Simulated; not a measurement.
**imidazolate, between Au (111) faces with adatoms**

Aim: how well does this molecule conduct, and through which levels?

Main program and level: unnamed code; DFT PBE, plane waves, PAW; relaxation of a junction, electrodes held but for their tips, in the first sound run; inputs show where later runs differ.

### 1. The structure

The cell holds 55 atoms: 47 Au, 2 N, 3 C and 3 H. Cell: a = 8.825 Å, b = 8.825 Å, c = 20.269 Å, α = 90.0°, β = 90.0°, γ = 60.0°. Electrodes: Au (111) 3x3 face with an adatom; the apex atoms were set 6.195 Å apart; the free molecule is c1c[nH]cn1. Regions: lower lead, 28 atoms (28 Au); bridge, 8 atoms (2 N, 3 C and 3 H); upper lead, 19 atoms (19 Au). The structure is stacked along c, and the current runs across the ab planes.

### 2. Relaxing the junction

The bridge and the electrodes' tips relax, while 45 atoms stay at the lead's spacing, so that the ends still repeat as a lead.

File input.yaml:

```yaml
crystal:
  lattice:
    - [8.8246926292, 0.0, 0.0]
    - [4.4123463146, 7.6424079975, 0.0]
    - [0.0, 0.0, 20.2691965852]
  atoms:
    - { symbol: Au, position: [0.833333333, 0.833333333, 0.0] }
    - { symbol: Au, position: [0.833333333, 0.166666667, 0.0] }
    - { symbol: Au, position: [0.833333333, 0.5, 0.0] }
    - { symbol: Au, position: [0.166666667, 0.833333333, 0.0] }
    - { symbol: Au, position: [0.166666667, 0.166666667, 0.0] }
    - { symbol: Au, position: [0.166666667, 0.5, 0.0] }
    - { symbol: Au, position: [0.5, 0.833333333, 0.0] }
    - { symbol: Au, position: [0.5, 0.166666667, 0.0] }
    - { symbol: Au, position: [0.5, 0.5, 0.0] }
    - { symbol: Au, position: [0.944444444, 0.944444444, 0.118493948] }
    - { symbol: Au, position: [0.944444444, 0.277777778, 0.118493948] }
    - { symbol: Au, position: [0.944444444, 0.611111111, 0.118493948] }
    - { symbol: Au, position: [0.277777778, 0.944444444, 0.118493948] }
    - { symbol: Au, position: [0.277777778, 0.277777778, 0.118493948] }
    - { symbol: Au, position: [0.277777778, 0.611111111, 0.118493948] }
    - { symbol: Au, position: [0.611111111, 0.944444444, 0.118493948] }
    - { symbol: Au, position: [0.611111111, 0.277777778, 0.118493948] }
    - { symbol: Au, position: [0.611111111, 0.611111111, 0.118493948] }
    - { symbol: Au, position: [0.055555556, 0.055555556, 0.236987895] }
    - { symbol: Au, position: [0.055555556, 0.388888889, 0.236987895] }
    - { symbol: Au, position: [0.055555556, 0.722222222, 0.236987895] }
    - { symbol: Au, position: [0.388888889, 0.055555556, 0.236987895] }
    - { symbol: Au, position: [0.388888889, 0.388888889, 0.236987895] }
    - { symbol: Au, position: [0.388888889, 0.722222222, 0.236987895] }
    - { symbol: Au, position: [0.722222222, 0.055555556, 0.236987895] }
    - { symbol: Au, position: [0.722222222, 0.388888889, 0.236987895] }
    - { symbol: Au, position: [0.722222222, 0.722222222, 0.236987895] }
    - { symbol: Au, position: [0.5, 0.5, 0.347187267] }
    - { symbol: "N", position: [0.578629382, 0.500000011, 0.439601493] }
    - { symbol: C, position: [0.492519476, 0.499999958, 0.495601438] }
    - { symbol: "N", position: [0.577274682, 0.49999997, 0.548846546] }
    - { symbol: C, position: [0.723791124, 0.499999959, 0.526365319] }
    - { symbol: C, position: [0.727341707, 0.500000061, 0.45856008] }
    - { symbol: H, position: [0.369954585, 0.499999921, 0.494486759] }
    - { symbol: H, position: [0.818711384, 0.499999794, 0.560184847] }
    - { symbol: H, position: [0.819458281, 0.500000037, 0.423452276] }
    - { symbol: Au, position: [0.5, 0.5, 0.652812733] }
    - { symbol: Au, position: [0.277777778, 0.277777778, 0.763012105] }
    - { symbol: Au, position: [0.277777778, 0.611111111, 0.763012105] }
    - { symbol: Au, position: [0.277777778, 0.944444444, 0.763012105] }
    - { symbol: Au, position: [0.611111111, 0.277777778, 0.763012105] }
    - { symbol: Au, position: [0.611111111, 0.611111111, 0.763012105] }
    - { symbol: Au, position: [0.611111111, 0.944444444, 0.763012105] }
    - { symbol: Au, position: [0.944444444, 0.277777778, 0.763012105] }
    - { symbol: Au, position: [0.944444444, 0.611111111, 0.763012105] }
    - { symbol: Au, position: [0.944444444, 0.944444444, 0.763012105] }
    - { symbol: Au, position: [0.388888889, 0.388888889, 0.881506052] }
    - { symbol: Au, position: [0.388888889, 0.722222222, 0.881506052] }
    - { symbol: Au, position: [0.388888889, 0.055555556, 0.881506052] }
    - { symbol: Au, position: [0.722222222, 0.388888889, 0.881506052] }
    - { symbol: Au, position: [0.722222222, 0.722222222, 0.881506052] }
    - { symbol: Au, position: [0.722222222, 0.055555556, 0.881506052] }
    - { symbol: Au, position: [0.055555556, 0.388888889, 0.881506052] }
    - { symbol: Au, position: [0.055555556, 0.722222222, 0.881506052] }
    - { symbol: Au, position: [0.055555556, 0.055555556, 0.881506052] }
kpoints:
  mp_grid: { grid: [2, 2, 1] }
scf:
  occupations: { method: fermi_dirac, width: 0.1 }
hamiltonian:
  xc: pbe
relax:
  constraints:
    - { sites: [0, 1, 2, 3, 4, 5, 6, 7, 8, 9, 10, 11, 12, 13, 14, 15, 16, 17, 18, 19, 20, 21, 22, 23, 24, 25, 26, 37, 38, 39, 40, 41, 42, 43, 44, 45, 46, 47, 48, 49, 50, 51, 52, 53, 54] }
  f_tol: 0.05
  max_steps: 35
```

On the command line:

```console
dft run input.yaml --threads 4 --pin off --max-ram 16384MiB --backend cpu --events-out ev --progress --plain --runs-dir out
```

Numbers of over 12 decimals in the logs are rounded to 6 here.

Output:

```text
Engine: dft, x86_64-unknown-linux-gnu
Pseudopotentials: kind: paw
Pseudopotential: Au, paw, valence charge 19, recommended cutoff 420 eV (normal), Au.paw
Pseudopotential: N, paw, valence charge 5, recommended cutoff 420 eV (normal), N.paw
Pseudopotential: C, paw, valence charge 4, recommended cutoff 420 eV (normal), C.paw
Pseudopotential: H, paw, valence charge 1, recommended cutoff 420 eV (normal), H.paw
Functional definition: PBE
  parameter kappa = 0.804
  parameter beta = 0.066725
  exchange = pbe_x(kappa = kappa, mu = beta*pi^2/3)
  correlation = pbe_c(beta = beta)
Crystal: 55 atoms, lattice volume = 1366.993 Å³
Basis set: ecut = 420 eV, 26713 PW (Γ), exchange–correlation on 120×120×288 points (8 copies of the dense FFT grid, shifted against one another)
Bands: 551, of which v1, the nominal top of the filled ones, is band 459 counted from 1 (458 counted from 0)
Symmetry: 1 space group operations
Space group: P1 (ITA 1), of the structure as read, at distance tolerance 1.1e-4 Å
k-points: 4
Non-local potential: Au, projectors of the file, l = 0: 3, l = 1: 2, l = 2: 2, l = 3: 1
Non-local potential: N, projectors of the file, l = 0: 2, l = 1: 2, l = 2: 1
Non-local potential: C, projectors of the file, l = 0: 2, l = 1: 2, l = 2: 1
Non-local potential: H, projectors of the file, l = 0: 2, l = 1: 1
PAW form: soft (Blöchl's): semilocal exchange-correlation on the pseudo side does not see the compensation charge
PAW one-centre angular grid: Au, 590 points (default); XC on 64 Gauss nodes
PAW one-centre angular grid: N, 110 points (default); XC on 64 Gauss nodes
PAW one-centre angular grid: C, 110 points (default); XC on 64 Gauss nodes
PAW one-centre angular grid: H, 110 points (default); XC on 64 Gauss nodes
Initial density: superposition of atomic densities (neutral atoms: chi_scale 0, normalization atom), corrected by the library's trained network
Initial wavefunctions: pseudopotential atomic-orbital guess
Functional: x = pbe(κ = 0.804, μ = 0.219515), c = pbe(β = 0.066725)
SCF iter   1: F=—  HF=-619578.926917 eV  |F-HF|=—  |Δ(HF+E_count)|=         —  Δρ=4.83e-3  dr2=3.63e0  ethr=1.77e-3  ⟨swp⟩=6.0  Hψ=8267  notcnv=0  defer=91
preconditioner: auto → LDOS  [metal: Δε(μ)=0.096 eV  Ē_g=9.043 eV  σ=0.100 eV  W_gap=0.23  n_scr=400 (ndim 8)  ℏωp=23.4 eV  f_vac=0.307  D(μ)=34.03/eV (n_scr^D=210)  β→1.0]
SCF iter   2: F=—  HF=-619578.790123 eV  |F-HF|=—  |Δ(HF+E_count)|=   1.37e-1  Δρ=4.39e-3  dr2=4.54e-1  ethr=3.95e-4  ⟨swp⟩=2.0  Hψ=3722  notcnv=0  defer=248
SCF iter   3: F=—  HF=-619578.692882 eV  |F-HF|=—  |Δ(HF+E_count)|=   9.72e-2  Δρ=1.49e-3  dr2=1.49e-1  ethr=4.95e-5  ⟨swp⟩=3.0  Hψ=4610  notcnv=0  defer=218
SCF iter   4: F=—  HF=-619578.679735 eV  |F-HF|=—  |Δ(HF+E_count)|=   1.31e-2  Δρ=6.31e-4  dr2=3.96e-2  ethr=1.62e-5  ⟨swp⟩=2.0  Hψ=3005  notcnv=0  defer=218
SCF iter   5: F=—  HF=-619578.679682 eV  |F-HF|=—  |Δ(HF+E_count)|=   5.30e-5  Δρ=2.60e-4  dr2=4.66e-3  ethr=4.32e-6  ⟨swp⟩=2.0  Hψ=3201  notcnv=0  defer=221
SCF iter   6: F=—  HF=-619578.679254 eV  |F-HF|=—  |Δ(HF+E_count)|=   4.28e-4  Δρ=8.43e-5  dr2=4.19e-4  ethr=5.07e-7  ⟨swp⟩=2.5  Hψ=3082  notcnv=0  defer=224
SCF iter   7: F=-619578.679151 eV  HF=-619578.679199 eV  |F-HF|=4.79e-5  |Δ(HF+E_count)|=   5.49e-5  Δρ=3.43e-5  dr2=5.52e-5  ethr=6.81e-9  ⟨swp⟩=3.0  Hψ=7184  notcnv=0
SCF 1 converged in 7 iterations: F = -619578.679151 eV  dr2 = 5.52e-5
  greatest PAW one-centre occupation: 1.000 electrons in one spin orbital (limit 2), on the Au atom at site 38 (counted from 0), in its partial waves of l = 0
relax step   1: F+E_penalty+E_count = -619578.67915133 eV  Δ(F+E_penalty+E_count) = +0.000e0 eV  max|allowed force component| = 1.501e0 eV/Å  Δτ_max = 0.0000 Å  (7 SCF iters, dr2 threshold 6.25e-5 eV, accepted)
Initial density: handed on by an earlier stage of this run
Initial wavefunctions: those handed on with the density
iter 1 solved again at ethr=6.95e-5 eV; its pass at ethr=3.10e-3 eV (dr2=6.38e-1 eV) is discarded
SCF iter   1: F=—  HF=-619578.966304 eV  |F-HF|=—  |Δ(HF+E_count)|=         —  Δρ=1.03e-2  dr2=6.48e-1  ethr=6.95e-5  ⟨swp⟩=2.0  Hψ=8179  notcnv=0  defer=225
preconditioner: auto → LDOS  [metal: Δε(μ)=0.114 eV  Ē_g=9.137 eV  σ=0.100 eV  W_gap=0.27  n_scr=400 (ndim 8)  ℏωp=23.4 eV  f_vac=0.308  D(μ)=31.00/eV (n_scr^D=174)  β→1.0]
SCF iter   2: F=—  HF=-619578.916664 eV  |F-HF|=—  |Δ(HF+E_count)|=   4.96e-2  Δρ=3.55e-3  dr2=2.38e-1  ethr=6.95e-5  ⟨swp⟩=3.0  Hψ=4116  notcnv=0  defer=225
SCF iter   3: F=—  HF=-619578.870721 eV  |F-HF|=—  |Δ(HF+E_count)|=   4.59e-2  Δρ=2.02e-3  dr2=9.11e-2  ethr=2.59e-5  ⟨swp⟩=3.0  Hψ=4556  notcnv=0  defer=229
SCF iter   4: F=—  HF=-619578.851615 eV  |F-HF|=—  |Δ(HF+E_count)|=   1.91e-2  Δρ=4.04e-4  dr2=3.48e-3  ethr=9.92e-6  ⟨swp⟩=2.8  Hψ=3944  notcnv=0  defer=242
SCF iter   5: F=—  HF=-619578.850860 eV  |F-HF|=—  |Δ(HF+E_count)|=   7.56e-4  Δρ=1.07e-4  dr2=3.31e-4  ethr=3.79e-7  ⟨swp⟩=3.0  Hψ=4289  notcnv=0  defer=242
SCF iter   6: F=-619578.850760 eV  HF=-619578.850813 eV  |F-HF|=5.26e-5  |Δ(HF+E_count)|=   4.71e-5  Δρ=2.94e-5  dr2=5.64e-5  ethr=1.09e-8  ⟨swp⟩=3.0  Hψ=7092  notcnv=0
SCF 2 converged in 6 iterations: F = -619578.850760 eV  dr2 = 5.64e-5
  greatest PAW one-centre occupation: 1.000 electrons in one spin orbital (limit 2), on the Au atom at site 22 (counted from 0), in its partial waves of l = 0
relax step   2: F+E_penalty+E_count = -619578.85076009 eV  Δ(F+E_penalty+E_count) = -1.716e-1 eV  max|allowed force component| = 8.258e-1 eV/Å  Δτ_max = 0.1641 Å  (6 SCF iters, dr2 threshold 1.00e-4 eV, accepted)
SCF iter   1: F=—  HF=-619578.878279 eV  |F-HF|=—  |Δ(HF+E_count)|=         —  Δρ=5.05e-3  dr2=2.02e-1  ethr=1.80e-4  ⟨swp⟩=5.8  Hψ=5501  notcnv=0  defer=248
preconditioner: auto → LDOS  [metal: Δε(μ)=0.115 eV  Ē_g=9.136 eV  σ=0.100 eV  W_gap=0.27  n_scr=400 (ndim 8)  ℏωp=23.4 eV  f_vac=0.308  D(μ)=31.01/eV (n_scr^D=174)  β→1.0]
SCF iter   2: F=—  HF=-619578.873242 eV  |F-HF|=—  |Δ(HF+E_count)|=   5.04e-3  Δρ=2.32e-3  dr2=1.06e-1  ethr=2.20e-5  ⟨swp⟩=3.0  Hψ=4664  notcnv=0  defer=252
SCF iter   3: F=—  HF=-619578.850544 eV  |F-HF|=—  |Δ(HF+E_count)|=   2.27e-2  Δρ=1.17e-3  dr2=2.89e-2  ethr=1.16e-5  ⟨swp⟩=4.0  Hψ=4076  notcnv=0  defer=252
SCF iter   4: F=—  HF=-619578.846685 eV  |F-HF|=—  |Δ(HF+E_count)|=   3.86e-3  Δρ=2.27e-4  dr2=1.40e-3  ethr=3.15e-6  ⟨swp⟩=3.0  Hψ=3928  notcnv=0  defer=248
SCF iter   5: F=—  HF=-619578.846458 eV  |F-HF|=—  |Δ(HF+E_count)|=   2.27e-4  Δρ=5.94e-5  dr2=1.71e-4  ethr=1.52e-7  ⟨swp⟩=3.0  Hψ=4092  notcnv=0  defer=248
[...]
relax step   5: F+E_penalty+E_count = -619578.88806245 eV  Δ(F+E_penalty+E_count) = -4.083e-3 eV  max|allowed force component| = 1.447e-2 eV/Å  Δτ_max = 0.0256 Å  (8 SCF iters, accepted)
SCF converged after 8 iterations
Free energy (F): -619578.888062 eV
Harris-Foulkes:  -619578.888062 eV  (|F-HF|=3.49e-8)
Internal energy: -619577.901564 eV  (E = F + TS)
E sigma→0 (E₀):  -619578.394813 eV
Entropy (-TS):   -0.986499 eV (-17.936 meV/atom)
Fermi energy:    10.332880 eV
--- Per-component energies (eV) ---
  E_band       = -18536.273512
  E_kinetic    = 28956.721468
  E_local      = -559004.200308  (includes V_loc(G=0)·N_el)
  E_nonlocal   = 3676.443522
  E_hartree    = 269075.971160
  E_xc         = -10971.849962
  E_vxc        = -13251.288704  (∫ρ·V_xc dr)
  E_paw        = -456775.795299  (= ΣΔE_a)
  E_vpaw       = -17065.955618  (= ΣTr[D̂ρ^β])
  E_aug_tail   = 0.061906  (compensation charges beyond the density's cutoff)
  E_ewald      = 105464.745951
  E_smearing   = -0.986499  (= −TS)
  E_closure    = 0.000000  (closes the sum)
  Σ components = -619578.888062   (vs F -619578.888062, Δ=0.00e0)
--- Forces (eV/Å), atoms counted from 1 ---
  atom   1  Au    -0.00072892     0.00352022    -0.02992836
  atom   2  Au     0.00578874    -0.00956364    -0.00161676
  atom   3  Au     0.00476720    -0.00001837     0.00009790
  atom   4  Au    -0.00506044     0.01158031     0.00000596
  atom   5  Au    -0.00084275    -0.00357252     0.02980179
  atom   6  Au    -0.00838964     0.00000314     0.00003408
  atom   7  Au     0.00573563     0.00961063     0.00166802
  atom   8  Au    -0.00510411    -0.01156103    -0.00003795
  atom   9  Au     0.00609662     0.00000554    -0.00007597
  atom  10  Au    -0.01332613    -0.00684378    -0.22288510
  atom  11  Au    -0.07216395     0.04122260    -0.17248896
  atom  12  Au    -0.00273944     0.01707785    -0.23172154
  atom  13  Au    -0.00025505    -0.09271259    -0.15836152
  atom  14  Au     0.09334263     0.05474362    -0.15384718
  atom  15  Au    -0.00416591    -0.00577271    -0.35033509
  atom  16  Au     0.01295976    -0.01009566    -0.22083170
  atom  17  Au    -0.01193809    -0.00210823    -0.33423141
  atom  18  Au     0.00434365     0.00883225    -0.31837811
  atom  19  Au    -0.00315670     0.01199326     0.10815446
  atom  20  Au    -0.02669414     0.00137800     0.10898515
  atom  21  Au    -0.06360387     0.03872369     0.16231520
  atom  22  Au    -0.00629591    -0.01321979     0.08971752
  atom  23  Au    -0.13600098    -0.02795229     0.24774637
  atom  24  Au    -0.05765715     0.17006470     0.22814517
  atom  25  Au     0.00704212    -0.09874064     0.14062861
  atom  26  Au     0.19123161    -0.12899227     0.18435196
  atom  27  Au     0.09185997     0.04632503     0.13549223
  atom  28  Au    -0.00124440     0.00009906     0.00033197
  atom  29  N     -0.00208115    -0.00539222    -0.00104086
  atom  30  C      0.00375075     0.00076013     0.00440359
  atom  31  N      0.00860555     0.00244535    -0.00932003
  atom  32  C     -0.00386394    -0.00165509     0.00908170
  atom  33  C      0.00269921     0.00171965    -0.00132884
  atom  34  H     -0.01447465    -0.00105185     0.00693811
  atom  35  H     -0.00656383    -0.00203942     0.00306678
  atom  36  H      0.00012805     0.00205037     0.00394618
  atom  37  Au    -0.00144322     0.00126288     0.00090113
  atom  38  Au    -0.06363286    -0.03872944    -0.16186315
  atom  39  Au    -0.12955527     0.02374882    -0.25761283
  atom  40  Au     0.00684584     0.09885355    -0.14065824
[...]
atom  44  Au     0.09149050    -0.04628832    -0.13596479
  atom  45  Au    -0.02578032    -0.00139358    -0.10889243
  atom  46  Au    -0.00603604     0.01271144    -0.09015905
  atom  47  Au    -0.00406422     0.00569631     0.35009896
  atom  48  Au    -0.01182336     0.00214231     0.33409215
  atom  49  Au    -0.01309082     0.00657094     0.22291198
  atom  50  Au     0.00449619    -0.00896018     0.31889634
  atom  51  Au    -0.07243501    -0.04126645     0.17204574
  atom  52  Au    -0.00047744     0.09294419     0.15825095
  atom  53  Au    -0.00302483    -0.01700189     0.23171665
  atom  54  Au     0.09319724    -0.05485391     0.15397953
  atom  55  Au     0.01298588     0.01034397     0.22080253
  max |Σ_I F_I| component: 1.18e-4 eV/Å
--- Relaxed structure (5 steps of the walk, 4 accepted, 0 SCFs on fresh bases) ---
  F+E_penalty+E_count = -619578.88806245 eV   max|allowed force component| = 1.447e-2 eV/Å
  atoms:
    - { symbol: Au, position: [0.833333333, 0.833333, 0.0] }
    - { symbol: Au, position: [0.833333, 0.166667, 0.0] }
    - { symbol: Au, position: [0.833333, 0.500000, 0.0] }
    - { symbol: Au, position: [0.166667, 0.833333, 0.0] }
    - { symbol: Au, position: [0.166667, 0.166667, 0.0] }
    - { symbol: Au, position: [0.166667, 0.500000, 0.0] }
    - { symbol: Au, position: [0.500000, 0.833333, 0.0] }
    - { symbol: Au, position: [0.500000, 0.166667, 0.0] }
    - { symbol: Au, position: [0.500000, 0.500000, 0.0] }
    - { symbol: Au, position: [0.944444444, 0.944444, 0.118493948] }
    - { symbol: Au, position: [0.944444, 0.277777778, 0.118493948] }
    - { symbol: Au, position: [0.944444, 0.611111111, 0.118493948] }
    - { symbol: Au, position: [0.277778, 0.944444, 0.118493948] }
    - { symbol: Au, position: [0.277778, 0.277777778, 0.118493948] }
    - { symbol: Au, position: [0.277778, 0.611111111, 0.118493948] }
    - { symbol: Au, position: [0.611111, 0.944444, 0.118493948] }
    - { symbol: Au, position: [0.611111, 0.277777778, 0.118493948] }
    - { symbol: Au, position: [0.611111111, 0.611111111, 0.118493948] }
    - { symbol: Au, position: [0.055555556, 0.055556, 0.236988] }
    - { symbol: Au, position: [0.055556, 0.388889, 0.236988] }
    - { symbol: Au, position: [0.055556, 0.722222222, 0.236988] }
    - { symbol: Au, position: [0.388889, 0.055556, 0.236988] }
    - { symbol: Au, position: [0.388889, 0.388889, 0.236988] }
    - { symbol: Au, position: [0.388889, 0.722222222, 0.236988] }
    - { symbol: Au, position: [0.722222222, 0.055556, 0.236988] }
    - { symbol: Au, position: [0.722222, 0.388889, 0.236988] }
    - { symbol: Au, position: [0.722222, 0.722222222, 0.236988] }
    - { symbol: Au, position: [0.493046, 0.498811, 0.345257] }
    - { symbol: N, position: [0.557236, 0.500936, 0.444999] }
    - { symbol: C, position: [0.471525, 0.500850, 0.499920] }
    - { symbol: N, position: [0.557966, 0.499990, 0.554781] }
    - { symbol: C, position: [0.707033, 0.499604, 0.533624] }
    - { symbol: C, position: [0.706669, 0.499948, 0.465965] }
    - { symbol: H, position: [0.348449, 0.501484, 0.499908] }
    - { symbol: H, position: [0.801075, 0.499175, 0.568121] }
    - { symbol: H, position: [0.800372, 0.499522, 0.431296] }
    - { symbol: Au, position: [0.492418, 0.501281, 0.654648] }
    - { symbol: Au, position: [0.277778, 0.277777778, 0.763012] }
    - { symbol: Au, position: [0.277778, 0.611111111, 0.763012] }
    - { symbol: Au, position: [0.277778, 0.944444, 0.763012] }
    - { symbol: Au, position: [0.611111, 0.277777778, 0.763012] }
    - { symbol: Au, position: [0.611111111, 0.611111111, 0.763012] }
    - { symbol: Au, position: [0.611111, 0.944444, 0.763012] }
    - { symbol: Au, position: [0.944444, 0.277777778, 0.763012] }
    - { symbol: Au, position: [0.944444, 0.611111111, 0.763012] }
    - { symbol: Au, position: [0.944444444, 0.944444, 0.763012] }
    - { symbol: Au, position: [0.388889, 0.388889, 0.881506052] }
    - { symbol: Au, position: [0.388889, 0.722222222, 0.881506052] }
    - { symbol: Au, position: [0.388889, 0.055556, 0.881506052] }
    - { symbol: Au, position: [0.722222, 0.388889, 0.881506052] }
    - { symbol: Au, position: [0.722222, 0.722222222, 0.881506052] }
    - { symbol: Au, position: [0.722222222, 0.055556, 0.881506052] }
    - { symbol: Au, position: [0.055556, 0.388889, 0.881506052] }
    - { symbol: Au, position: [0.055556, 0.722222222, 0.881506052] }
    - { symbol: Au, position: [0.055555556, 0.055556, 0.881506052] }
```

Wall time 2.4 min (4 threads of Intel Xeon 6975P-C (Granite Rapids), shared host); peak memory 10 GiB; 9.1 min of CPU time.

Relaxation path:

| step | energy less that of the first step (eV) | largest force component (eV/Å) |
| --- | --- | --- |
| 1 | 0.0000 | 1.5013 |
| 2 | -0.1716 | 0.8258 |
| 3 | -0.1673 | 0.7452 |
| 4 | -0.2048 | 0.1726 |
| 5 | -0.2089 | 0.0145 |

Relaxation step 3 was tried and not accepted.

The atoms that moved most (Å):

```
atom      dx      dy     dz  length
 C33  -0.183   0.000  0.150   0.236
 H36  -0.171  -0.004  0.159   0.233
 H35  -0.159  -0.006  0.161   0.226
 N29  -0.185   0.007  0.109   0.215
 H34  -0.183   0.011  0.110   0.214
 C32  -0.150  -0.003  0.147   0.210
 N31  -0.170   0.000  0.120   0.209
 C30  -0.182   0.006  0.088   0.202
```

Numbers from this step:

```yaml
energy_at_zero_smearing: -619578.3948 eV
```

The largest force component on a free atom ends at 0.014 eV/Å, under the limit of 0.05. The apex atoms end 6.27 Å apart, and their nearest bridge atoms lie at 2.10 Å (Au–N) and 2.10 Å (Au–N).

(Part 1 of 3 ends here.)

[Logs are printed without paths, hosts, clocks, repeated set-up lines and the standing remarks that a program may print on its own settings, such as how far it seeks lower states.]

[Hosts, paths, dates, database ids (printed as entryN), source tags and the programs' standing remarks are cut or masked in the printed files.]
